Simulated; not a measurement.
# Simulated STM of Cu(100)-(2x1)-Ge surface alloy, part 3 of 3

Aim: Tersoff-Hamann images and vacuum spectra of Cu(100)-(2x1)-Ge surface alloy.

Plane-wave DFT, PBE, built-in PAW (the session's first sound run).

So far, work function, upper face (eV): step 2 (relaxation) 4.42; step 3 (band densities for the images) 4.42.

## (5) Varying the input: basis.ecutrho_ratio = 4

Level of this step: plane-wave DFT, PBE, built-in PAW; Tersoff-Hamann images.

Another changed input: it repeats the earlier run that gave the images with basis.ecutrho_ratio to 4; its output block differs too.

input.yaml

```yaml
crystal:
  lattice:
    - [5.1053109602, 0.0, 0.0]
    - [0.0, 2.5526554801, 0.0]
    - [0.0, 0.0, 22.715]
  atoms:
    - { symbol: Cu, position: [0.25, 0.5, 0.3742020691] }
    - { symbol: Cu, position: [0.75, 0.5, 0.3742020691] }
    - { symbol: Cu, position: [0.0, 0.0, 0.4536649791] }
    - { symbol: Cu, position: [0.5, 0.0, 0.4536649791] }
    - { symbol: Cu, position: [0.2520296676, 0.5, 0.5345355499] }
    - { symbol: Cu, position: [0.7479703324, 0.5, 0.5345355499] }
    - { symbol: Cu, position: [0.0, 0.0, 0.613028413] }
    - { symbol: Ge, position: [0.5, 0.0, 0.6247043637] }
kpoints:
  mp_grid: { grid: [12, 24, 1] }
hamiltonian:
  xc: pbe
scf:
  occupations: { method: fermi_dirac, width: 0.05 }
  convergence: { dr2_threshold: 1.0e-09 }
  n_extra_bands: 18
efield:
  axis: 3
  dipole_correction: true
  ramp_position: 0.97
  ramp_width: 0.06
output:
  band_densities: [{ e_range: [-0.4, 0] }, { e_range: [0, 0.4] }]
  write_potential: true
  write_density: true
  volumetric_format: npy
basis:
  ecutrho_ratio: 4
```

Command:

```bash
$ dft run input.yaml --threads 4 --pin off --max-ram 6144MiB --backend cpu --events-out ev --progress --plain --runs-dir out
```

Numbers of over 12 decimals in the logs are rounded to 6 here.

Log:

```text
[...]
Crystal: 8 atoms, lattice volume = 296.024 Å³
Basis set: ecut = 420 eV, 5803 PW (Γ)
Bands: 92, of which v1, the nominal top of the filled ones, is band 74 counted from 1 (73 counted from 0)
Symmetry: 4 space group operations
[...]
k-points: 91 of 288
[...]
SCF iter   1: F=—  HF=-50669.137048 eV  |F-HF|=—  |Δ(HF+E_count)|=         —  Δρ=2.15e-3  dr2=4.13e-2  ethr=1.77e-3  p=0.014 e·Å  D=8.61e-3 V/Å  ΔV_dip=-0.20 eV  dr2_dipole=4.06e-3  V_vac-E_F(+/−)=4.27/4.47 eV  ⟨swp⟩=7.9  Hψ=36341  notcnv=0  defer=458
[...]
SCF iter  12: F=-50669.146610 eV  HF=-50669.146610 eV  |F-HF|=4.37e-10  |Δ(HF+E_count)|=   1.10e-8  Δρ=3.11e-7  dr2=4.92e-10  ethr=1.00e-12  p=0.006 e·Å  D=3.69e-3 V/Å  ΔV_dip=-0.08 eV  dr2_dipole=5.00e-11  V_vac-E_F(+/−)=4.42/4.50 eV  ⟨swp⟩=13.2  Hψ=40257  notcnv=0
SCF 1 converged in 12 iterations: F = -50669.146610 eV  dr2 = 4.92e-10
[...]
SCF converged after 12 iterations
Free energy (F): -50669.146610 eV
[...]
Internal energy: -50669.125650 eV  (E = F + TS)
E sigma→0 (E₀):  -50669.136130 eV
Entropy (-TS):   -0.020960 eV (-2.620 meV/atom)
Fermi energy:    2.494908 eV
Dipole field:    D = 0.003693 V/Å  (p = 0.006042 e·Å, saw-weighted, corrected)
Work function:   Φ+ = 4.4208 eV   Φ− = 4.5047 eV
[...]
--- Band table (eV; the first three rows and the last of 91) ---
  k-point 0: bands = [... 70 lower, 0.9861, 1.0331, 1.0624, 1.0689, 2.1893, 2.4772, 2.8205, 3.4473, ... 14 higher]
  k-point 1: bands = [... 70 lower, 0.9772, 1.0619, 1.0922, 1.1443, 2.2333, 2.5402, 2.9050, 3.5041, ... 14 higher]
  k-point 2: bands = [... 70 lower, 1.0085, 1.0475, 1.1516, 1.3013, 2.3608, 2.7157, 3.1337, 3.6741, ... 14 higher]
  k-point 90: bands = [... 70 lower, 2.7544, 2.8341, 3.3744, 3.3878, 3.7387, 4.0875, 4.4599, 5.3809, ... 14 higher]
--- Band densities, each state counted as filled ---
  window                                       electrons  max residual (eV)  cut levels
  e_range: [-0.4, 0]                            1.048611             4.2e-6           0
  e_range: [0, 0.4]                             0.868056             1.9e-5           0
```

Elapsed: 96 s, on 4 threads of AMD EPYC 7B13 (Zen 3), shared host; peak memory 2.6 GiB.

Tip height over the top atom over a1 and a2. Constant current at the density 7.967e-05 e/Å^3, sample bias -0.4 V.

Values in Å, 12 rows by 16 columns, each cell a mean:
```
2.80 2.81 2.86 2.93 3.01 3.09 3.15 3.19 3.20 3.18 3.14 3.08 3.00 2.92 2.85 2.81
2.79 2.80 2.85 2.92 3.00 3.08 3.14 3.18 3.19 3.17 3.13 3.07 2.99 2.91 2.84 2.80
2.76 2.78 2.83 2.90 2.98 3.06 3.12 3.16 3.18 3.16 3.12 3.05 2.97 2.89 2.82 2.78
2.74 2.76 2.81 2.88 2.96 3.04 3.11 3.15 3.16 3.14 3.10 3.03 2.95 2.87 2.80 2.76
2.73 2.74 2.79 2.86 2.94 3.02 3.09 3.13 3.14 3.13 3.08 3.02 2.93 2.85 2.78 2.74
2.72 2.73 2.78 2.85 2.93 3.02 3.08 3.12 3.14 3.12 3.08 3.01 2.93 2.84 2.77 2.73
2.72 2.74 2.78 2.85 2.94 3.02 3.09 3.13 3.14 3.12 3.08 3.01 2.93 2.85 2.78 2.74
2.74 2.75 2.80 2.87 2.95 3.03 3.10 3.14 3.15 3.14 3.09 3.02 2.94 2.86 2.79 2.75
2.76 2.78 2.82 2.89 2.97 3.05 3.12 3.16 3.17 3.15 3.11 3.05 2.96 2.88 2.82 2.77
2.78 2.79 2.84 2.91 2.99 3.07 3.13 3.17 3.19 3.17 3.13 3.06 2.98 2.90 2.83 2.79
2.79 2.81 2.86 2.92 3.01 3.08 3.15 3.19 3.20 3.18 3.14 3.08 3.00 2.92 2.85 2.81
2.80 2.82 2.86 2.93 3.01 3.09 3.15 3.19 3.20 3.19 3.14 3.08 3.00 2.92 2.86 2.81
```
Columns: a1 from 0 to 0.944; rows upwards: a2 from 0 to 0.944.

Tip height over the top atom over a1 and a2. Constant current at the density 7.170e-05 e/Å^3, sample bias +0.4 V.

Ten even steps from '_' (2.74 Å) to '@' (3.21 Å):
```
....::--++**##@@@@@@@@@@##**++--::..
....::--==**##%%@@@@@@%%##**==--::..
....::--==**##%%@@@@@@%%##**==--::..
......::==++##%%%%@@%%%%##++==::....
____..::--++**##%%%%%%##**++--::..__
____..::--==**##%%%%%%##**==--::..__
______..--==**####%%####**==--..____
______..::==++**######**++==::..____
______..::==++**######**++==::..____
______..::==++**######**++==::..____
______..--==**####%%####**==--..____
____..::--==**##%%%%%%##**==--::..__
____..::--++**##%%%%%%##**++--::..__
......::==++##%%%%@@%%%%##++==::....
....::--==**##%%@@@@@@%%##**==--::..
....::--==**##%%@@@@@@%%##**==--::..
....::--++**##@@@@@@@@@@##**++--::..
....::--++**%%@@@@@@@@@@%%**++--::..
```
Columns: a1 from 0 to 0.944; rows upwards: a2 from 0 to 0.944.

```csv
quantity,this run,earlier run,difference
"work function, upper face (eV)",4.421,4.421,-1.1e-12
"work function, lower face (eV)",4.505,4.505,2.0e-12
dipole along the normal (e·Å),0.006042,0.006042,2.3e-13
decay constant at -0.4 V (Å⁻¹),1.223,1.223,-1.5e-11
"corrugation at -0.4 V, setpoint from 3 Å (Å)",0.4891,0.4891,6.2e-11
decay constant at +0.4 V (Å⁻¹),1.198,1.198,-9.0e-9
"corrugation at +0.4 V, setpoint from 3 Å (Å)",0.4740,0.4740,7.4e-10
```

Nothing in the table moves by 0.01 in its unit (for the dipole 0.5 % and 5e-5 e·Å).

## (6) Summary of results

```json
{
 "work function": "4.42 eV",
 "filled states, sample bias -0.05 V, setpoint the mean density at 3 Å": "corrugation 0.54 Å, highest over Cu",
 "filled states, sample bias -0.05 V, setpoint the mean density at 5 Å": "corrugation 0.12 Å, highest over Cu",
 "filled states, sample bias -0.4 V, setpoint the mean density at 3 Å": "corrugation 0.49 Å, highest over Ge",
 "filled states, sample bias -0.4 V, setpoint the mean density at 5 Å": "corrugation 0.28 Å, highest over Ge",
 "filled states, sample bias -1.2 V, setpoint the mean density at 3 Å": "corrugation 0.39 Å, highest over Ge",
 "filled states, sample bias -1.2 V, setpoint the mean density at 5 Å": "corrugation 0.19 Å, highest over Ge",
 "empty states, sample bias +0.05 V, setpoint the mean density at 3 Å": "corrugation 0.91 Å, highest over Ge",
 "empty states, sample bias +0.05 V, setpoint the mean density at 5 Å": "corrugation 0.52 Å, highest over Ge",
 "empty states, sample bias +0.4 V, setpoint the mean density at 3 Å": "corrugation 0.47 Å, highest over Ge",
 "empty states, sample bias +0.4 V, setpoint the mean density at 5 Å": "corrugation 0.22 Å, highest over Ge",
 "empty states, sample bias +1.2 V, setpoint the mean density at 3 Å": "corrugation 0.15 Å, highest over Ge",
 "empty states, sample bias +1.2 V, setpoint the mean density at 5 Å": "corrugation 0.041 Å, highest over Cu"
}
```

In words: The bright spots lie over Cu or, by bias and height, over Ge in the filled states and over Ge or, by bias and height, over Cu in the empty states, with corrugations from 0.041 to 0.91 Å. Between 3 and 5 Å the density falls as exp(−2κz) with κ from 1.04 to 1.24 Å⁻¹, so the current drops by a factor of 8.0 to 12 per ångström. Windows of 0.1 eV or less hold few states of the mesh, so their images are sensitive to sampling. The Tersoff-Hamann model takes an s-wave tip and leaves out forces between tip and sample. The in-plane cell was held at the value typed in, not relaxed. Spin-orbit coupling is left out.

[Logs are printed without paths, hosts, clocks, repeated set-up lines and the standing remarks that a program may print on its own settings, such as how far it seeks lower states.]

[Hosts, paths, dates, database ids (printed as entryN), source tags and the programs' standing remarks are cut or masked in the printed files.]
